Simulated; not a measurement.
**What other settings do to the phonons of TlHg2 (built on the sites of a database entry of NaHg2)**

Wanted: the effect of changed and faulty phonon settings on TlHg2 (built on the sites of a database entry of NaHg2).

Calculated with an electronic-structure code; DFT PBEsol, scalar-relativistic, plane waves, PAW.

This is a report of a sequence of runs, with most program output left out.

The structure was built from a prototype and need not be the compound's stable phase.

## Step 1: Set-up

Symmetry: P6/mmm, No. 191, hexagonal system. Conventional cell: a = 5.310 Å, b = 5.310 Å, c = 3.113 Å, α = 90.00°, β = 90.00°, γ = 120.00°. Nearest to Tl lie 2 Tl at 3.11 Å and 12 Hg at 3.44 Å. Hg has 5 Hg at 3.07 to 3.11 Å and 6 Tl at 3.44 Å nearest. Farther neighbours are not listed.

## Step 2: Zone-centre response

The cell comes from relaxations at this level that are not shown. The zone centre comes first: it holds the modes that light can see, as far as symmetry allows. No field response is asked, since the mesh shows no gap.

input.yaml

```yaml
crystal:
  lattice:
    - [5.3096746926, -3.1993e-06, 0.0]
    - [-2.6548345756, 4.5983147693, 0.0]
    - [0.0, 0.0, 3.1129072841]
  atoms:
    - { symbol: Tl, position: [0.0, 0.0, 0.0] }
    - { symbol: Hg, position: [0.3333333333, 0.6666666667, 0.5] }
    - { symbol: Hg, position: [0.6666666667, 0.3333333333, 0.5] }
kpoints:
  mp_grid: { grid: [10, 10, 12] }
hamiltonian:
  xc: pbesol
scf:
  occupations: { method: methfessel_paxton, width: 0.15 }
output:
  eigenvalues: true
phonons:
  method: dfpt
```

Started as:

```sh
dft run input.yaml --threads 8 --pin off --max-ram 14336MiB --backend cpu --events-out ev --progress --plain --runs-dir out
```

Wall time 41 s (8 threads of Arm Neoverse V2, shared host); peak memory 2.1 GiB; 4.9 min of CPU time.

This step gave:

```
volume per atom                                         : 25.33 Å³
gap on the k-mesh                                       : 0 eV
sum-rule residual before enforcement                    : 1.61e-4 eV/Å²
point group                                             : 6/mmm
highest optical mode at the zone centre (no LO-TO term) : 72.24 cm⁻¹
lowest optical zone-centre mode                         : -9.33 cm⁻¹
```

Patterns of degenerate modes are one choice out of their space. Modes at Γ, with each element's share of the kinetic energy (negative means imaginary):

| mode | frequency (cm⁻¹) | symmetry | Tl % | Hg % |
| --- | --- | --- | --- | --- |
| 1 | -9.3 | B1g | 0 | 100 |
| 2 | 0.0 | acoustic | 34 | 66 |
| 3 | 0.0 | acoustic | 34 | 66 |
| 4 | 0.0 | acoustic | 34 | 66 |
| 5 | 23.9 | A2u | 66 | 34 |
| 6 | 54.9 | E1u | 66 | 34 |
| 7 | 54.9 | E1u | 66 | 34 |
| 8 | 72.2 | E2g | 0 | 100 |
| 9 | 72.2 | E2g | 0 | 100 |

Displacements in mode 5 (23.9 cm⁻¹), the largest set to 1:
```
Tl1  0.00  0.00  1.00
Hg2  0.00  0.00 -0.51
Hg3  0.00  0.00 -0.51
```

Displacements in mode 8 (72.2 cm⁻¹), the largest set to 1:
```
Tl1  0.00  0.00  0.00
Hg2 -0.14 -1.00  0.00
Hg3  0.14  1.00  0.00
```

Before it was imposed, the acoustic sum rule was missed by 1.6e-4 eV/Å². Small misses are needed for a sound result but don't prove that mesh and cutoff are converged. The lowest optical mode is slightly imaginary, 9.3i cm⁻¹, too near zero to call.

## Step 3: Response at finite wavevector

Stability and thermal properties need the whole zone. Linear response on a 2×2×4 q mesh gives force constants as far as a supercell of that size would.

Changes to input.yaml since step 2:

```diff
@@ -19 +19,9 @@
   method: dfpt
+  qmesh: [2, 2, 4]
+  temperatures: { t_max: 1000, t_step: 50 }
+  qpath:
+    path:
+      - [[0.0, 0.0, 0.0], [0.5, 0.0, 0.0], [0.33333333, 0.33333333, 0.0], [0.0, 0.0, 0.0], [0.0, 0.0, 0.5], [0.5, 0.0, 0.5], [0.33333333, 0.33333333, 0.5], [0.0, 0.0, 0.5]]
+      - [[0.5, 0.0, 0.5], [0.5, 0.0, 0.0]]
+      - [[0.33333333, 0.33333333, 0.5], [0.33333333, 0.33333333, 0.0]]
+    npoints: 10
```

It took 4.4 min on 8 threads; peak memory 3.2 GiB; 34 min of CPU time.

Numbers from this step:

```
sum-rule residual before enforcement                    : 1.90e-4 eV/Å²
lowest frequency on the path                            : -12.54 cm⁻¹
highest frequency on the path or at a solved wavevector : 106.6 cm⁻¹
lowest optical zone-centre mode                         : -9.32 cm⁻¹
lowest mode on the q mesh (acoustic modes at Γ apart)   : -12.54 cm⁻¹
```

Frequencies (cm⁻¹) solved at each irreducible wavevector; negative means imaginary. Frequencies by wavevector, by row:

```csv
q in reciprocal lattice units,star,mode 1,mode 2,mode 3,mode 4,mode 5,mode 6,mode 7,mode 8,mode 9
0 0 0,1,-9.3,0,0,0,23.9,54.9,54.9,72.2,72.2
0 0 0.25,2,15.4,15.4,37.9,48.2,48.9,48.9,70,70,70.2
0 0 -0.5,1,18,18,31.1,31.1,58.8,66.8,66.8,71.3,100.6
0 -0.5 0,3,8.8,12.7,19.1,26.1,27.2,28,56.9,64,83.6
0 -0.5 0.25,6,18.4,23.6,27,40.4,41.6,55.7,56.3,75.6,77.3
0 -0.5 -0.5,3,-12.5,14.3,28.2,39.1,53.8,65,69.5,73.7,105.5
```

Symmetry leaves 6 wavevectors to solve. The lowest mode among them, the acoustic zeros apart, lies at q = (0, -0.5, -0.5) and is imaginary, 12.5i cm⁻¹, so the energy falls along it.

## Step 4: Test: Anderson mixing at beta 1.5

The change under test: Anderson mixing at beta 1.5. Strong mixing can keep the SCF from settling. Against the base run the input also has no q mesh and a cap on SCF iterations.

input.yaml, the sections that differ from step 3:

```yaml
scf:
  occupations: { method: methfessel_paxton, width: 0.15 }
  max_iter: 60
  mixing: { algorithm: anderson, beta: 1.5, ndim: 1, preconditioner: none }
phonons:
  method: dfpt
# crystal, kpoints, hamiltonian, output: as in step 3
```

It took 0.02 s on 8 threads; peak memory 0.031 GiB.

The input was rejected at the start.

The program's message: “Error: invalid value for `scf.mixing.beta`: must be finite and in (0, 1]; got 1.5”

The fault put into the input: mixing far too strong.

## Step 5: Test: SCF threshold 1e-07 eV

The change under test: SCF threshold 1e-07 eV. Left out, the threshold of a response run is 1e-10 eV or tighter, since second derivatives need a tighter ground state than energies do; the typed value is looser. Against the base run the input also has a 2×2×2 q mesh.

input.yaml, the sections that differ from step 4:

```yaml
scf:
  occupations: { method: methfessel_paxton, width: 0.15 }
  convergence: { dr2_threshold: 1.0e-07 }
phonons:
  method: dfpt
  qmesh: [2, 2, 2]
  temperatures: { t_max: 1000, t_step: 50 }
  qpath:
    path:
      - [[0.0, 0.0, 0.0], [0.5, 0.0, 0.0], [0.33333333, 0.33333333, 0.0], [0.0, 0.0, 0.0], [0.0, 0.0, 0.5], [0.5, 0.0, 0.5], [0.33333333, 0.33333333, 0.5], [0.0, 0.0, 0.5]]
      - [[0.5, 0.0, 0.5], [0.5, 0.0, 0.0]]
      - [[0.33333333, 0.33333333, 0.5], [0.33333333, 0.33333333, 0.0]]
    npoints: 10
# crystal, kpoints, hamiltonian, output: as in step 4
```

Wall time 3.1 min (8 threads); peak memory 2.1 GiB; 24 min of CPU time.

This step gave:

| Property | Result |
| --- | --- |
| sum-rule residual before enforcement | 0.002641 eV/Å² |
| lowest frequency on the path | -12.55 cm⁻¹ |
| lowest optical zone-centre mode | -9.33 cm⁻¹ |
| lowest mode on the q mesh (acoustic modes at Γ apart) | -12.55 cm⁻¹ |

Frequencies (cm⁻¹) solved at each irreducible wavevector; negative means imaginary. Frequencies by wavevector, by row:

```csv
q in reciprocal lattice units,star,mode 1,mode 2,mode 3,mode 4,mode 5,mode 6,mode 7,mode 8,mode 9
0 0 0,1,-9.3,0,0,0,23.9,54.9,54.9,72.2,72.2
0 0 -0.5,1,18,18,31.1,31.1,58.8,66.8,66.8,71.3,100.6
0 -0.5 0,3,8.8,12.7,19.1,26.1,27.2,28,56.9,64,83.6
0 -0.5 -0.5,3,-12.6,14.3,28.2,39.1,53.8,65,69.5,73.7,105.5
```

Patterns of degenerate modes are one choice out of their space. Modes at Γ, with each element's share of the kinetic energy (negative means imaginary):

(Unchanged from step 2.)

With SCF threshold 1e-07 eV the modes at Γ move by less than 0.1 cm⁻¹.

## Step 6: What came out

```
highest optical mode at the zone centre (no LO-TO term), base                   : 72.2 cm⁻¹
lowest optical zone-centre mode, base                                           : -9.3 cm⁻¹
highest optical mode at the zone centre (no LO-TO term), SCF threshold 1e-07 eV : 72.2 cm⁻¹
lowest optical zone-centre mode, SCF threshold 1e-07 eV                         : -9.3 cm⁻¹
```

What this shows: With Anderson mixing at beta 1.5 the run was refused at the start: mixing far too strong. With SCF threshold 1e-07 eV the modes at Γ move by less than 0.1 cm⁻¹. The base run itself has imaginary modes: it ran to its end, but the structure is not a minimum. With no gap, or one that is small against the smearing, the frequencies hang on the k mesh and the smearing, most of all near Kohn anomalies. The phonon runs are without spin polarisation, although the cell has an odd electron count. An optical mode within 15 cm⁻¹ of zero is at the mercy of small errors in the force constants, and even its sign is uncertain. Spin-orbit coupling is left out, which can matter for the heavy elements here. A phonon run warned that its eigensolver left some bands unconverged in a pass. The starting cell was built on a prototype and not taken from a measurement, so the phase need not exist. These are harmonic frequencies at zero temperature: anharmonic shifts, linewidths and thermal expansion are left out.

[Logs are printed without paths, hosts, clocks, repeated set-up lines and the standing remarks that a program may print on its own settings, such as how far it seeks lower states.]

[Hosts, paths, dates, database ids (printed as entryN), source tags and the programs' standing remarks are cut or masked in the printed files.]
